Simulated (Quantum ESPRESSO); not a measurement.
# The valence band of La2AlCo2C as photoemission sees it, part 2 of 6

Wanted: projected DOS of La2AlCo2C, weighted into photoemission and X-ray emission spectra, at several levels of theory. Spin–orbit coupling is left out of the bands throughout.

Quantum ESPRESSO 7.5; DFT, PBE, plane waves, ultrasoft GBRV pseudopotentials, scalar-relativistic.

So far. Step 2 (The base run: self-consistent run): The run ends at a pressure of -1.07 GPa, with forces up to 0.45 eV/Å.

**3. The base run: levels for the DOS**

The levels for the density of states are solved on the fixed potential, without another SCF cycle.

File nscf.in:

```
&control
  calculation = 'nscf'
  prefix = 'pes'
  outdir = './tmp'
  pseudo_dir = './pp'
  verbosity = 'high'
/
&system
  ibrav = 0
  nat = 6
  ntyp = 4
  ecutwfc = 40.0
  ecutrho = 200.0
  occupations = 'smearing'
  nbnd = 49
  smearing = 'fd'
  degauss = 0.00367
  nspin = 2
  starting_magnetization(2) = 0.118
/
&electrons
  conv_thr = 3.6e-08
  mixing_beta = 0.3
  electron_maxstep = 120
  diago_full_acc = .true.
/
ATOMIC_SPECIES
La 138.9055 la_pbe_v1.uspp.F.UPF
Co 58.9332 co_pbe_v1.2.uspp.F.UPF
Al 26.9815 al_pbe_v1.uspp.F.UPF
C 12.0110 c_pbe_v1.2.uspp.F.UPF
CELL_PARAMETERS angstrom
 -2.092050000 3.058050000 4.545500000
 2.092050000 -3.058050000 4.545500000
 2.092050000 3.058050000 -4.545500000
ATOMIC_POSITIONS crystal
La 0.810770000 0.310770000 0.500000000
La 0.189230000 0.689230000 0.500000000
Co 0.706680000 0.000000000 0.706680000
Co 0.293320000 0.000000000 0.293320000
Al 0.500000000 0.500000000 0.000000000
C 0.000000000 0.000000000 0.000000000
K_POINTS automatic
14 14 14 0 0 0
```

Run with:

```bash
$ OMP_NUM_THREADS=1 mpirun -n 4 pw.x -nk 4 -in nscf.in > nscf.out
```

The program printed:

```text
[banner, memory and clock lines left out]
Program PWSCF v.7.5 starts

          URL

     Atomic positions and unit cell read from directory:
     ./tmp/pes.save/

     Message from routine setup:
     using ibrav=0 with symmetry is DISCOURAGED, use correct ibrav instead

     G-vector sticks info

     bravais-lattice index     =            0
     lattice parameter (alat)  =      11.0819  a.u.
     unit-cell volume          =     784.9733 (a.u.)^3
     number of atoms/cell      =            6
     number of atomic types    =            4
     number of electrons       =        63.00
     number of Kohn-Sham states=           49
     kinetic-energy cutoff     =      40.0000  Ry
     charge density cutoff     =     200.0000  Ry
     Exchange-correlation= SLA  PW   PBE  PBE
                           (   1   4   3   4   0   0   0)

     celldm(1)=  11.081905  celldm(2)=   0.000000  celldm(3)=   0.000000
     celldm(4)=   0.000000  celldm(5)=   0.000000  celldm(6)=   0.000000

     crystal axes: (cart. coord. in units of alat)
               a(1) = (  -0.356744   0.521470   0.775115 )
               a(2) = (   0.356744  -0.521470   0.775115 )
               a(3) = (   0.356744   0.521470  -0.775115 )

     reciprocal axes: (cart. coord. in units 2 pi/alat)
               b(1) = ( -0.000000  0.958829  0.645066 )
               b(2) = (  1.401566  0.000000  0.645066 )
               b(3) = (  1.401566  0.958829  0.000000 )

     PseudoPot. # 1 for La read from file:
     ./pp/la_pbe_v1.uspp.F.UPF
     Pseudo is Ultrasoft + core correction, Zval = 11.0
     Generated by new atomic code, or converted to UPF format
     Using radial grid of  995 points,  8 beta functions with:
                l(1) =   0
                l(2) =   0
                l(3) =   1
                l(4) =   1
                l(5) =   2
                l(6) =   2
                l(7) =   3
                l(8) =   3
     Q(r) pseudized with  8 coefficients,  rinner =    1.700   1.700   1.700
                                                       1.700   1.700   1.700
                                                       1.700

     PseudoPot. # 2 for Co read from file:
     ./pp/co_pbe_v1.2.uspp.F.UPF
     Pseudo is Ultrasoft + core correction, Zval = 17.0
     Generated by new atomic code, or converted to UPF format
     Using radial grid of  863 points,  6 beta functions with:
                l(1) =   0
                l(2) =   0
                l(3) =   1
                l(4) =   1
                l(5) =   2
                l(6) =   2
     Q(r) pseudized with  8 coefficients,  rinner =    1.200   1.200   1.200
                                                       1.200   1.200

     PseudoPot. # 3 for Al read from file:
     ./pp/al_pbe_v1.uspp.F.UPF
     Pseudo is Ultrasoft + core correction, Zval =  3.0
     Generated by new atomic code, or converted to UPF format
     Using radial grid of  893 points,  3 beta functions with:
                l(1) =   0
                l(2) =   1
                l(3) =   2
     Q(r) pseudized with  8 coefficients,  rinner =    0.900   0.900   0.900
                                                       0.900   0.900

     PseudoPot. # 4 for C  read from file:
     ./pp/c_pbe_v1.2.uspp.F.UPF
     Pseudo is Ultrasoft + core correction, Zval =  4.0
     Generated by new atomic code, or converted to UPF format
     Using radial grid of  721 points,  4 beta functions with:
                l(1) =   0
                l(2) =   0
                l(3) =   1
                l(4) =   1
     Q(r) pseudized with  8 coefficients,  rinner =    1.100   1.100   1.100

     atomic species   valence    mass     pseudopotential
     La               11.00   138.90550     La( 1.00)
     Co               17.00    58.93320     Co( 1.00)
     Al                3.00    26.98150     Al( 1.00)
     C                 4.00    12.01100     C ( 1.00)

     Starting magnetic structure
     atomic species   magnetization
     La              0.000
     Co              0.118
     Al              0.000
     C               0.000

      8 Sym. Ops., with inversion, found

                                    s                        frac. trans.

      isym =  1     identity

 cryst.   s( 1) = (     1          0          0      )
                  (     0          1          0      )
                  (     0          0          1      )

 cart.    s( 1) = (  1.0000000 -0.0000000  0.0000000 )
                  ( -0.0000000  1.0000000 -0.0000000 )
                  ( -0.0000000  0.0000000  1.0000000 )

      isym =  2     180 deg rotation - cart. axis [0,0,1]

 cryst.   s( 2) = (     0          1          0      )
                  (     1          0          0      )
                  (    -1         -1         -1      )

 cart.    s( 2) = ( -1.0000000  0.0000000  0.0000000 )
                  (  0.0000000 -1.0000000 -0.0000000 )
                  (  0.0000000 -0.0000000  1.0000000 )

      isym =  3     180 deg rotation - cart. axis [0,1,0]

 cryst.   s( 3) = (     0          0          1      )
                  (    -1         -1         -1      )
                  (     1          0          0      )

 cart.    s( 3) = ( -1.0000000 -0.0000000 -0.0000000 )
                  (  0.0000000  1.0000000  0.0000000 )
                  (  0.0000000  0.0000000 -1.0000000 )

      isym =  4     180 deg rotation - cart. axis [1,0,0]

 cryst.   s( 4) = (    -1         -1         -1      )
                  (     0          0          1      )
                  (     0          1          0      )

 cart.    s( 4) = (  1.0000000  0.0000000 -0.0000000 )
                  ( -0.0000000 -1.0000000  0.0000000 )
                  ( -0.0000000 -0.0000000 -1.0000000 )

      isym =  5     inversion

 cryst.   s( 5) = (    -1          0          0      )
[...]
cart.    s( 5) = ( -1.0000000  0.0000000 -0.0000000 )
[...]
isym =  6     inv. 180 deg rotation - cart. axis [0,0,1]

 cryst.   s( 6) = (     0         -1          0      )
[...]
cart.    s( 6) = (  1.0000000 -0.0000000 -0.0000000 )
[...]
isym =  7     inv. 180 deg rotation - cart. axis [0,1,0]

 cryst.   s( 7) = (     0          0         -1      )
                  (     1          1          1      )
                  (    -1          0          0      )

 cart.    s( 7) = (  1.0000000  0.0000000  0.0000000 )
                  ( -0.0000000 -1.0000000 -0.0000000 )
                  ( -0.0000000 -0.0000000  1.0000000 )

      isym =  8     inv. 180 deg rotation - cart. axis [1,0,0]

 cryst.   s( 8) = (     1          1          1      )
                  (     0          0         -1      )
[...]
Dense  grid:    37429 G-vectors     FFT dimensions: (  50,  50,  50)

     Smooth grid:    26843 G-vectors     FFT dimensions: (  45,  45,  45)

     Dynamical RAM for                 wfc:       2.51 MB

     Dynamical RAM for     wfc (w. buffer):       2.51 MB

     Dynamical RAM for           str. fact:       2.28 MB

     Dynamical RAM for           local pot:       0.00 MB

     Dynamical RAM for          nlocal pot:       5.99 MB

     Dynamical RAM for                qrad:      10.91 MB

     Dynamical RAM for          rho,v,vnew:       9.15 MB

     Dynamical RAM for           G-vectors:       2.35 MB

     Dynamical RAM for          h,s,v(r/c):       0.44 MB

     Dynamical RAM for          <psi|beta>:       0.09 MB

     Dynamical RAM for                 psi:       5.01 MB

     Dynamical RAM for                hpsi:       5.01 MB

     Dynamical RAM for                spsi:       5.01 MB

     Dynamical RAM for      wfcinit/wfcrot:       5.07 MB

     Dynamical RAM for           addusdens:      80.53 MB

     Check: negative core charge=   -0.000017
     Generating pointlists ...
     new r_m :   0.1905 (alat units)  2.1113 (a.u.) for type    1
     new r_m :   0.1262 (alat units)  1.3984 (a.u.) for type    2
     new r_m :   0.1719 (alat units)  1.9054 (a.u.) for type    3
     new r_m :   0.1262 (alat units)  1.3984 (a.u.) for type    4

     The potential is recalculated from file :
     ./tmp/pes.save/charge-density

     negative rho (up, down):  4.995E-02 4.996E-02
     Starting wfcs are   74 randomized atomic wfcs

     Band Structure Calculation
     Davidson diagonalization with overlap

     Computing kpt #:     1  of   214 on this pool

     Computing kpt #:     2  of   214 on this pool

     Computing kpt #:     3  of   214 on this pool

     Computing kpt #:     4  of   214 on this pool

     Computing kpt #:     5  of   214 on this pool

     Computing kpt #:     6  of   214 on this pool

     Computing kpt #:     7  of   214 on this pool

     Computing kpt #:     8  of   214 on this pool

     Computing kpt #:     9  of   214 on this pool

     Computing kpt #:    10  of   214 on this pool

     Computing kpt #:    11  of   214 on this pool

     Computing kpt #:    12  of   214 on this pool

     Computing kpt #:    13  of   214 on this pool

     Computing kpt #:    14  of   214 on this pool

     Computing kpt #:    15  of   214 on this pool

     Computing kpt #:    16  of   214 on this pool

[...]
c_bands:  1 eigenvalues not converged

[...]
c_bands:  1 eigenvalues not converged

[...]
c_bands:  1 eigenvalues not converged

[...]
Computing kpt #:   207  of   214 on this pool

     Computing kpt #:   208  of   214 on this pool

     Computing kpt #:   209  of   214 on this pool

     Computing kpt #:   210  of   214 on this pool

     Computing kpt #:   211  of   214 on this pool

     Computing kpt #:   212  of   214 on this pool

     Computing kpt #:   213  of   214 on this pool

     Computing kpt #:   214  of   214 on this pool

     ethr =  5.71E-11,  avg # of iterations = 57.0

     End of band structure calculation

 ------ SPIN UP ------------

          k = 0.0000 0.0000 0.0000 (  3309 PWs)   bands (ev):

   -82.6596 -82.6520 -46.2786 -46.2059 -45.8475 -45.8398 -45.7674 -45.
[... cut ...]
0000   0.0000   0.0000   0.0000   0.0000
     0.0000   0.0000   0.0000   0.0000   0.0000   0.0000   0.0000   0.0000
     0.0000

          k = 0.7008 0.4794 0.2765 (  3346 PWs)   bands (ev):

   -82.6588 -82.6512 -46.2777 -46.2049 -45.8470 -45.8396 -45.7664 -45.7593
   -20.4272 -20.3422  -4.7058  -4.5607  -4.5300  -3.9896  -3.9508  -3.7895
     2.1924   6.8963   7.1989   8.6886   9.2378   9.6133   9.9979  10.1195
    10.3363  10.4681  10.6665  10.7164  10.9248  10.9823  11.5230  12.7020
    12.7620  12.8251  12.9282  13.3970  13.6797  14.1599  14.1716  14.2951
    14.4331  14.5098  14.6531  14.7217  14.7703  14.7854  14.8064  14.8720
    14.8794

     occupation numbers
     1.0000   1.0000   1.0000   1.0000   1.0000   1.0000   1.0000   1.0000
     1.0000   1.0000   1.0000   1.0000   1.0000   1.0000   1.0000   1.0000
     1.0000   1.0000   1.0000   1.0000   1.0000   1.0000   1.0000   1.0000
     1.0000   1.0000   1.0000   1.0000   1.0000   1.0000   1.0000   0.0000
     0.0000   0.0000   0.0000   0.0000   0.0000   0.0000   0.0000   0.0000
     0.0000   0.0000   0.0000   0.0000   0.0000   0.0000   0.0000   0.0000
     0.0000

          k =-0.0000-0.0000 0.2765 (  3355 PWs)   bands (ev):

   -82.6587 -82.6512 -46.2777 -46.2050 -45.8469 -45.8392 -45.7665 -45.7592
   -20.4752 -20.3347  -4.6890  -4.5245  -4.1363  -3.8768  -3.8567  -3.8453
[...]
14.9215

     occupation numbers
[...]
0.0000

          k = 0.7008 0.4109 0.3225 (  3348 PWs)   bands (ev):

[...]
14.8806

     occupation numbers
[...]
0.0000

          k = 0.8009 0.4794 0.3225 (  3338 PWs)   bands (ev):

[...]
14.8910

     occupation numbers
[...]
0.0000

          k =-0.0000-0.0685 0.3225 (  3345 PWs)   bands (ev):

[...]
14.9308

     occupation numbers
[...]
0.0000

          k = 0.1001-0.0000 0.3225 (  3350 PWs)   bands (ev):

[...]
14.9253

     occupation numbers
[...]
0.0000

          k = 0.0000-0.1370 0.3686 (  3343 PWs)   bands (ev):

[...]
14.9431

     occupation numbers
[...]
0.0000

          k = 0.1001-0.0685 0.3686 (  3354 PWs)   bands (ev):

[...]
occupation numbers
[...]
k = 0.2002 0.0000 0.3686 (  3361 PWs)   bands (ev):

[...]
occupation numbers
[...]
k =-0.0000-0.2055 0.4147 (  3342 PWs)   bands (ev):

[...]
occupation numbers
[...]
k = 0.1001-0.1370 0.4147 (  3344 PWs)   bands (ev):

[...]
occupation numbers
[...]
k = 0.2002-0.0685 0.4147 (  3354 PWs)   bands (ev):

[...]
occupation numbers
[...]
k = 0.3003 0.0000 0.4147 (  3358 PWs)   bands (ev):

[...]
occupation numbers
[...]
k =-1.4016-0.2740-0.1843 (  3339 PWs)   bands (ev):

[...]
occupation numbers
[...]
k =-1.3015-0.2055-0.1843 (  3343 PWs)   bands (ev):

[...]
occupation numbers
[...]
k =-1.2013-0.1370-0.1843 (  3351 PWs)   bands (ev):

[...]
occupation numbers
[...]
0.0000

          k =-1.1012-0.0685-0.1843 (  3359 PWs)   bands (ev):

[...]
14.9964

     occupation numbers
[...]
0.0000

          k =-1.0011-0.0000-0.1843 (  3367 PWs)   bands (ev):

[...]
14.9652

     occupation numbers
[...]
0.0000

          k =-0.0000 0.6164-0.1382 (  3336 PWs)   bands (ev):

[...]
14.9628

     occupation numbers
[...]
0.0000   0.0000   0.0000   0.0000   0.0000   0.0000   0.0000   0.0000
     0.0000   0.0000   0.0000   0.0000   0.0000   0.0000   0.0000   0.0000
     0.0000

          k =-1.3015-0.2740-0.1382 (  3351 PWs)   bands (ev):

   -82.6587 -82.6512 -46.2777 -46.2050 -45.8469 -45.8393 -45.7664 -45.7593
   -20.4316 -20.3763  -4.7651  -4.4440  -4.1619  -4.0169  -3.8692  -3.7429
     2.0781   5.9987   8.0606   8.3455   8.4946   9.3903   9.9014  10.0374
    10.3385  10.4639  10.5695  10.8704  11.0718  11.2661  11.9043  12.4986
    12.6841  13.0105  13.1639  13.6434  13.8806  14.0362  14.2065  14.2740
    14.3718  14.5216  14.6855  14.7897  14.8171  14.8351  14.8587  14.9271
    14.9872

     occupation numbers
     1.0000   1.0000   1.0000   1.0000   1.0000   1.0000
```

It took 17 min on 4 MPI ranks of Arm Neoverse V1, shared host.

[end of part 2 of 6]

[Logs are printed without paths, hosts, clocks, repeated set-up lines and the standing remarks that a program may print on its own settings, such as how far it seeks lower states.]

[Hosts, paths, dates, database ids (printed as entryN), source tags and the programs' standing remarks are cut or masked in the printed files.]

[Maps of the electrostatic potential energy from the unnamed code leave out the sawtooth potential of an applied field or a dipole correction, so their vacuum need not be flat; work functions include it.]

[Peak lists hold at most the 14 tallest peaks of each spectrum; further lines can be left out.]
